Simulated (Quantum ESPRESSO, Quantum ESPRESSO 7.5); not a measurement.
# In2Te2, 1 layer: a series in biaxial strain

Aim: how the results for In2Te2, 1 layer change with biaxial strain.

Method: plane-wave DFT, PBE, GBRV ultrasoft pseudopotentials, in Quantum ESPRESSO 7.5.

## 1. Set-up

The cell holds 4 atoms: 2 Te and 2 In. Cell: a = 4.415 Å, b = 4.415 Å, c = 20.299 Å, α = 90.0°, β = 90.0°, γ = 120.0°. It derives from In2Te2. Vacuum lies along c.

Set-up: Cell and atoms are first relaxed; each strained cell is then held and the atoms relax in it. A periodic run with 15 Å of vacuum in the starting cell gives the vacuum levels, and bands follow along a path.

Members -2, -1, 0, 1 and 2 took the same steps and show in the table alone.

## 2. Relaxing cell and ions of the reference

What the set-up leaves free in this member is relaxed.

ref.relax.in reads:

```
&control
  prefix = 'ref.relax'
  outdir = './out'
  pseudo_dir = './pseudo'
  nstep = 80
  forc_conv_thr = 0.0004
  calculation = 'vc-relax'
  etot_conv_thr = 1e-06
/
&system
  ibrav = 0
  nat = 4
  ntyp = 2
  ecutwfc = 50
  ecutrho = 250
  occupations = 'smearing'
  smearing = 'fd'
  degauss = 0.004
/
&electrons
  conv_thr = 1e-09
  mixing_beta = 0.4
  electron_maxstep = 120
  mixing_mode = 'plain'
/
&ions
/
&cell
  cell_dofree = '2Dxy'
  press_conv_thr = 0.3
/
ATOMIC_SPECIES
  Te  127.6000  te_pbe_v1.uspp.F.UPF
  In  114.8180  in_pbe_v1.4.uspp.F.UPF
CELL_PARAMETERS angstrom
  4.41480000000000 0.00000000000000 0.00000000000000
  -2.20740000000000 3.82332895262754 0.00000000000000
  0.00000000000000 0.00000000000000 20.29933350320773
ATOMIC_POSITIONS crystal
  Te  0.333333333300 0.666666666700 0.369470258657
  In  0.000000000000 0.000000000000 0.430046964361
  In  0.000000000000 0.000000000000 0.569953035639
  Te  0.333333333300 0.666666666700 0.630529741343
K_POINTS automatic
  12 12 1 0 0 0
```

On the command line:

```console
$ OMP_NUM_THREADS=1 mpirun -n 8 pw.x -nk 8 -in ref.relax.in > ref.relax.out
```

The log of the run:

```text
Program PWSCF v.7.5 starts
[citation notice left out]

     Parallel version (MPI & OpenMP), running on       8 processor cores
     Number of MPI processes:                 8
     Threads/MPI process:                     1

     MPI processes distributed on     1 nodes
[...]
Current dimensions of program PWSCF are:
     Max number of different atomic species (ntypx) = 10
     Max number of k-points (npk) =  40000
     Max angular momentum in pseudopotentials (lmaxx) =  4
     Message from routine setup:
     using ibrav=0 with symmetry is DISCOURAGED, use correct ibrav instead

     K-points division:     npool     =       8
     Subspace diagonalization in iterative solution of the eigenvalue problem:
     a serial algorithm will be used

     G-vector sticks info
     --------------------
     sticks:   dense  smooth     PW     G-vecs:    dense   smooth      PW
     Sum        1189     955    271               154165   110483   16923

     Using Slab Decomposition

     bravais-lattice index     =            0
     lattice parameter (alat)  =       8.3428  a.u.
     unit-cell volume          =    2312.2303 (a.u.)^3
     number of atoms/cell      =            4
     number of atomic types    =            2
     number of electrons       =        38.00
     number of Kohn-Sham states=           23
     kinetic-energy cutoff     =      50.0000  Ry
     charge density cutoff     =     250.0000  Ry
     scf convergence threshold =      1.0E-09
     mixing beta               =       0.4000
     number of iterations used =            8  plain     mixing
     energy convergence thresh.=      1.0E-06
     force convergence thresh. =      4.0E-04
     press convergence thresh. =      3.0E-01
     Exchange-correlation=  SLA  PW   PBX  PBC
                           (   1   4   3   4   0   0   0)
     nstep                     =           80

     celldm(1)=   8.342763  celldm(2)=   0.000000  celldm(3)=   0.000000
     celldm(4)=   0.000000  celldm(5)=   0.000000  celldm(6)=   0.000000

     crystal axes: (cart. coord. in units of alat)
               a(1) = (   1.000000   0.000000   0.000000 )
               a(2) = (  -0.500000   0.866025   0.000000 )
               a(3) = (   0.000000   0.000000   4.598019 )

     reciprocal axes: (cart. coord. in units 2 pi/alat)
               b(1) = (  1.000000  0.577350 -0.000000 )
               b(2) = (  0.000000  1.154701  0.000000 )
               b(3) = (  0.000000 -0.000000  0.217485 )

     PseudoPot. # 1 for Te read from file:
     ./pseudo/te_pbe_v1.uspp.F.UPF
     Pseudo is Ultrasoft + core correction, Zval =  6.0
     Generated by new atomic code, or converted to UPF format
     Using radial grid of  891 points,  5 beta functions with:
                l(1) =   0
                l(2) =   0
                l(3) =   1
                l(4) =   1
                l(5) =   2
     Q(r) pseudized with  6 coefficients,  rinner =    1.800   1.800   1.800
                                                       1.800   1.800

     PseudoPot. # 2 for In read from file:
     ./pseudo/in_pbe_v1.4.uspp.F.UPF
     Pseudo is Ultrasoft + core correction, Zval = 13.0
     Generated by new atomic code, or converted to UPF format
     Using radial grid of  889 points,  6 beta functions with:
                l(1) =   0
                l(2) =   0
                l(3) =   1
                l(4) =   1
                l(5) =   2
                l(6) =   2
     Q(r) pseudized with  6 coefficients,  rinner =    1.400   1.400   1.400
                                                       1.400   1.400

     atomic species   valence    mass     pseudopotential
     Te                6.00   127.60000     Te( 1.00)
     In               13.00   114.81800     In( 1.00)

     12 Sym. Ops. (no inversion) found

   Cartesian axes

     site n.     atom                  positions (alat units)
         1        Te     tau(   1) = (  -0.0000000   0.5773503   1.6988312  )
         2        In     tau(   2) = (   0.0000000   0.0000000   1.9773640  )
         3        In     tau(   3) = (   0.0000000   0.0000000   2.6206548  )
         4        Te     tau(   4) = (  -0.0000000   0.5773503   2.8991876  )

     number of k points=    19  Fermi-Dirac smearing, width (Ry)=  0.0040
                       cart. coord. in units 2pi/alat
        k(    1) = (   0.0000000   0.0000000   0.0000000), wk =   0.0138889
        k(    2) = (   0.0000000   0.0962250   0.0000000), wk =   0.0833333
        k(    3) = (   0.0000000   0.1924501   0.0000000), wk =   0.0833333
        k(    4) = (   0.0000000   0.2886751   0.0000000), wk =   0.0833333
        k(    5) = (   0.0000000   0.3849002   0.0000000), wk =   0.0833333
        k(    6) = (   0.0000000   0.4811252   0.0000000), wk =   0.0833333
        k(    7) = (   0.0000000  -0.5773503   0.0000000), wk =   0.0416667
        k(    8) = (   0.0833333   0.1443376   0.0000000), wk =   0.0833333
        k(    9) = (   0.0833333   0.2405626   0.0000000), wk =   0.1666667
        k(   10) = (   0.0833333   0.3367877   0.0000000), wk =   0.1666667
[...]
k(   19) = (   0.3333333   0.5773503   0.0000000), wk =   0.0277778

     Dense  grid:   154165 G-vectors     FFT dimensions: (  45,  45, 200)

     Smooth grid:   110483 G-vectors     FFT dimensions: (  40,  40, 180)

     Estimated max dynamical RAM per process >     193.93 MB

     Estimated total dynamical RAM >       1.26 GB

     Initial potential from superposition of free atoms

     starting charge      34.9996, renormalised to      38.0000

     negative rho (up, down):  4.897E-04 0.000E+00
     Starting wfcs are   26 randomized atomic wfcs

     total cpu time spent up to now is        1.8 secs

     per-process dynamical memory:   121.8 Mb

     Self-consistent Calculation

     iteration #  1     ecut=    50.00 Ry     beta= 0.40
     Davidson diagonalization with overlap
     ethr =  1.00E-02,  avg # of iterations =  3.2

     negative rho (up, down):  4.356E-04 0.000E+00

     total cpu time spent up to now is        4.2 secs

     total energy              =    -319.22147017 Ry
     estimated scf accuracy    <       3.92806582 Ry

     iteration #  2     ecut=    50.00 Ry     beta= 0.40
[...]
negative rho (up, down):  4.723E-04 0.000E+00

[...]
total energy              =    -320.04279402 Ry
     estimated scf accuracy    <       0.04251410 Ry

     iteration #  3     ecut=    50.00 Ry     beta= 0.40
[...]
negative rho (up, down):  4.980E-04 0.000E+00

[...]
iteration #  9     ecut=    50.00 Ry     beta= 0.40
[...]
negative rho (up, down):  5.440E-04 0.000E+00

[...]
End of self-consistent calculation

[...]
the Fermi energy is    -0.2783 ev

!    total energy              =    -320.05469096 Ry
     estimated scf accuracy    <          3.0E-10 Ry
     smearing contrib. (-TS)   =      -0.00000045 Ry
     internal energy E=F+TS    =    -320.05469051 Ry

     The total energy is F=E-TS. E is the sum of the following terms:
     one-electron contribution =    -970.22350540 Ry
     hartree contribution      =     499.69489706 Ry
     xc contribution           =    -104.40682623 Ry
     ewald contribution        =     254.88074406 Ry

     convergence has been achieved in   9 iterations

     negative rho (up, down):  5.440E-04 0.000E+00

     Forces acting on atoms (cartesian axes, Ry/au):

     atom    1 type  1   force =     0.00000000    0.00000000   -0.01467555
     atom    2 type  2   force =    -0.00000000   -0.00000000    0.00591180
     atom    3 type  2   force =     0.00000000    0.00000000   -0.00591180
     atom    4 type  1   force =    -0.00000000    0.00000000    0.01467555

     Total force =     0.022375     Total SCF correction =     0.000088

     Computing stress (Cartesian axis) and pressure

     negative rho (up, down):  5.440E-04 0.000E+00
          total   stress  (Ry/bohr**3)                   (kbar)     P=        3.46
   0.00001063   0.00000000  -0.00000000            1.56        0.00       -0.00
   0.00000000   0.00001063  -0.00000000            0.00        1.56       -0.00
   0.00000000   0.00000000   0.00004927            0.00        0.00        7.25

     Energy error            =      1.8E-03 Ry
     Gradient error          =      1.5E-02 Ry/Bohr
     Cell gradient error     =      1.6E+00 kbar

     number of scf cycles    =   3
     number of bfgs steps    =   2

     enthalpy           old  =    -320.0528864883 Ry
     enthalpy           new  =    -320.0546909589 Ry

     CASE: enthalpy          _new < enthalpy          _old

     new trust radius        =       0.0468141600 bohr
     new conv_thr            =       0.0000000004 Ry

     new unit-cell volume =   2327.38443 a.u.^3 (   344.88279 Ang^3 )
     density =      2.33438 g/cm^3

CELL_PARAMETERS (angstrom)
   4.429243502  -0.000000000   0.000000000
  -2.214621751   3.835837392   0.000000000
   0.000000000   0.000000000  20.299333503

ATOMIC_POSITIONS (crystal)
Te               0.3333333333        0.6666666667        0.3667341574
In              -0.0000000000       -0.0000000000        0.4321361023
In               0.0000000000        0.0000000000        0.5678638977
Te               0.3333333333        0.6666666667        0.6332658426

[...]
NEW-OLD atomic charge density approx. for the potential
     New effective cutoffs (rho, wfc):  249.62   49.99

     negative rho (up, down):  5.376E-04 0.000E+00

     total cpu time spent up to now is       79.2 secs

     per-process dynamical memory:   164.8 Mb

[...]
!    total energy              =    -320.05566907 Ry
[...]
Total force =     0.014206     Total SCF correction =     0.000063
[...]
number of bfgs steps    =   3
[...]
new trust radius        =       0.0171369650 bohr
[...]
!    total energy              =    -320.05590714 Ry
[...]
Total force =     0.013944     Total SCF correction =     0.000046
[...]
number of bfgs steps    =   4
[...]
WARNING: bfgs curvature condition failed, Theta= 0.989
     new trust radius        =       0.0188506615 bohr
[...]
!    total energy              =    -320.05619785 Ry
[...]
Total force =     0.012683     Total SCF correction =     0.000019
[...]
number of bfgs steps    =   5
[...]
new trust radius        =       0.0282759922 bohr
[...]
!    total energy              =    -320.05660445 Ry
[...]
Total force =     0.009832     Total SCF correction =     0.000030
[...]
number of bfgs steps    =   6
[...]
new trust radius        =       0.0424139883 bohr
[...]
!    total energy              =    -320.05704538 Ry
[...]
Total force =     0.005014     Total SCF correction =     0.000048
[...]
number of bfgs steps    =   7
[...]
new trust radius        =       0.0456505369 bohr
[...]
!    total energy              =    -320.05734001 Ry
[...]
Total force =     0.002677     Total SCF correction =     0.000024
[...]
number of bfgs steps    =  10
[...]
new trust radius        =       0.0114705901 bohr
[...]
!    total energy              =    -320.05739719 Ry
[...]
Total force =     0.003305     Total SCF correction =     0.000024
[...]
number of bfgs steps    =  11
[...]
new trust radius        =       0.0172058851 bohr
[...]
Self-consistent Calculation

     iteration #  1     ecut=    50.00 Ry     beta= 0.40
     Davidson diagonalization with overlap
     ethr =  1.00E-06,  avg # of iterations =  2.6

     Threshold (ethr) on eigenvalues was too large:
     Diagonalizing with lowered threshold

     Davidson diagonalization with overlap
     ethr =  2.08E-08,  avg # of iterations =  4.5

     negative rho (up, down):  4.666E-04 0.000E+00

     total cpu time spent up to now is      292.8 secs

     total energy              =    -320.05747000 Ry
     estimated scf accuracy    <       0.00000478 Ry

[...]
iteration #  8     ecut=    50.00 Ry     beta= 0.40
[...]
negative rho (up, down):  4.583E-04 0.000E+00

[...]
End of self-consistent calculation

          k = 0.0000 0.0000 0.0000 ( 13827 PWs)   bands (ev):

   -15.1776 -15.0243 -15.0243 -14.9503 -14.9503 -14.9411 -14.9411 -14.8018
   -14.8018 -14.6984 -11.8758 -11.7639  -5.9580  -3.8493  -1.4051  -1.4051
    -1.2976  -1.2976  -0.9940   0.3388   1.2289   2.7764   2.7764

          k = 0.0000 0.0967 0.0000 ( 13841 PWs)   bands (ev):

   -15.1765 -15.0299 -15.0243 -14.9512 -14.9483 -14.9453 -14.9389 -14.8051
   -14.8021 -14.6952 -11.8259 -11.7158  -5.9450  -3.8819  -1.8351  -1.7032
    -1.4962  -1.3772  -0.9438   0.7079   1.5788   2.5541   2.8783

          k = 0.0000 0.1933 0.0000 ( 13850 PWs)   bands (ev):

   -15.1737 -15.0448 -15.0243 -14.9570 -14.9535 -14.9427 -14.9327 -14.8127
   -14.8030 -14.6871 -11.6832 -11.5790  -5.9299  -4.0556  -2.5598  -2.2803
    -1.7213  -1.5768  -0.9674   1.1381   1.6884   2.7042   3.0996

          k = 0.0000 0.2900 0.0000 ( 13830 PWs)   bands (ev):

   -15.1697 -15.0646 -15.0246 -14.9733 -14.9564 -14.9346 -14.9243 -14.8210
   -14.8043 -14.6772 -11.4699 -11.3763  -5.9851  -4.4919  -3.1432  -2.5309
    -1.9873  -1.8169  -1.1238   1.1408   1.3486   3.0831   3.2808

          k = 0.0000 0.3866 0.0000 ( 13836 PWs)   bands (ev):

   -15.1658 -15.0838 -15.0252 -14.9896 -14.9593 -14.9262 -14.9158 -14.8276
   -14.8055 -14.6683 -11.2285 -11.1500  -6.1742  -5.0478  -3.4003  -2.4962
    -2.2197  -2.0296  -1.4330   0.8833   1.1650   2.9802   3.0477

          k = 0.0000 0.4833 0.0000 ( 13804 PWs)   bands (ev):

   -15.1629 -15.0976 -15.0257 -15.0015 -14.9613 -14.9199 -14.9096 -14.8317
   -14.8065 -14.6621 -11.0268 -10.9641  -6.4139  -5.4813  -3.3729  -2.3792
    -2.3739  -2.1718  -1.7896   0.6296   1.1264   2.7869   2.8135

[...]
k = 0.0837 0.2417 0.0000 ( 13824 PWs)
[key lines of the parts left out:]
total energy              =    -320.05747076 Ry
the Fermi energy is    -0.2489 ev
convergence has been achieved in   8 iterations
```

Elapsed: 7.7 min, on 8 MPI ranks of Arm Neoverse V1, shared host; peak memory 1.8 GiB.

Relaxation path:

| step | energy less that of the first step (eV) | largest force (eV/Å) | volume (Å³) |
| --- | --- | --- | --- |
| 1 | 0.0000 | 0.7295 | 342.64 |
| 2 | -0.0378 | 0.5369 | 343.41 |
| 3 | -0.0623 | 0.3773 | 344.13 |
| 4 | -0.0756 | 0.1888 | 344.88 |
| 5 | -0.0789 | 0.2141 | 344.89 |
| 6 | -0.0828 | 0.2058 | 344.77 |
| 7 | -0.0884 | 0.1656 | 344.45 |
| 8 | -0.0944 | 0.0883 | 343.74 |
| 9 | -0.0973 | 0.0133 | 342.62 |
| 10 | -0.0978 | 0.0327 | 342.13 |
| 11 | -0.0984 | 0.0481 | 341.58 |
| 12 | -0.0991 | 0.0601 | 340.77 |
| 13 | -0.1001 | 0.0649 | 339.54 |
| 14 | -0.1011 | 0.0547 | 337.72 |
| 15 | -0.1014 | 0.0285 | 336.62 |
| 16 | -0.1015 | 0.0120 | 336.58 |
| 17 | -0.1015 | 0.0003 | 336.72 |
| 18 | -0.1015 | 0.0001 | 336.76 |
| 19 | -0.1010 | 0.0000 | 336.76 |

| cell as run | before | after | change |
| --- | --- | --- | --- |
| a (Å) | 4.415 | 4.377 | -0.9 % |
| b (Å) | 4.415 | 4.377 | -0.9 % |

The atoms that moved most (Å, along periodic axes as changes of fractional coordinates times the final cell, across vacuum about the mean position):

| atom | dx | dy | dz | length |
| --- | --- | --- | --- | --- |
| Te4 | 0.000 | 0.000 | 0.150 | 0.150 |
| Te1 | 0.000 | 0.000 | -0.150 | 0.150 |
| In3 | 0.000 | 0.000 | -0.010 | 0.010 |
| In2 | 0.000 | 0.000 | 0.010 | 0.010 |

The relaxed structure:

```xyz
4
Lattice="4.3768 0.0000 0.0000 -2.1884 3.7904 0.0000 0.0000 0.0000 20.2993" Properties=species:S:1:pos:R:3
Te    0.0000    2.5269    7.3501
In    0.0000    0.0000    8.7394
In    0.0000    0.0000   11.5600
Te    0.0000    2.5269   12.9492
```

 The last row is no step: it is a fresh SCF in the final cell with a new plane-wave basis, +1 meV from the row before.

Numbers from this step:

- free energy: -4354.6046 eV
- Fermi energy: -0.1759 eV

[end of part 1 of 7]

[Logs are printed without paths, hosts, clocks, repeated set-up lines and the standing remarks that a program may print on its own settings, such as how far it seeks lower states.]

[Hosts, paths, dates, database ids (printed as entryN), source tags and the programs' standing remarks are cut or masked in the printed files.]

[Maps of the electrostatic potential energy from the unnamed code leave out the sawtooth potential of an applied field or a dipole correction, so their vacuum need not be flat; planar profiles and work functions include it.]
